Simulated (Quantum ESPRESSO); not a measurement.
# Dipole at the next field: honeycomb SiGe, 1 layer

**Set-up.** Quantum ESPRESSO 7.5, PBE, GBRV ultrasoft; sawtooth field along the normal with dipole correction, ions clamped, threshold 1e-9 Ry; cell area 13.452 Å².

```
field (V/Å)  dipole (e Å a cell)
          0             −0.00768
        0.1              0.01732
        0.2              0.04235
```

**Question.** What is the dipole at 0.4 V/Å, and what electrostatic thickness 4πα/A follows from the rows?

**Fit.** The slope is (0.04235 − (−0.00768))/0.2 = 0.2501 e Å²/V, so 4πα/A = 180.95 × 0.2501/13.452 = 3.36 Å. Linear response gives p = −0.00768 + 0.2501 × (0.4) = 0.09238 e Å; a parabola through the three rows gives 0.09250.

What the calculation gave: p = 0.09252 e Å. The line misses by 0.1 % of the induced dipole and the parabola by 0.0 %. The response is linear over this range.

Caveats: Electrons alone respond; local and semilocal functionals tend to overscreen.

Wall times in the study that this comes from, which may hold more runs than are used here (Quantum ESPRESSO's pw.x, SCF, PBE, SiGe, 2 atoms, k-mesh 12×12×1, cutoff 40 Ry): 4 runs, 23 to 29 s each, on 4 MPI ranks of Arm Neoverse V2, shared host.

[Logs are printed without paths, hosts, clocks, repeated set-up lines and the standing remarks that a program may print on its own settings, such as how far it seeks lower states.]
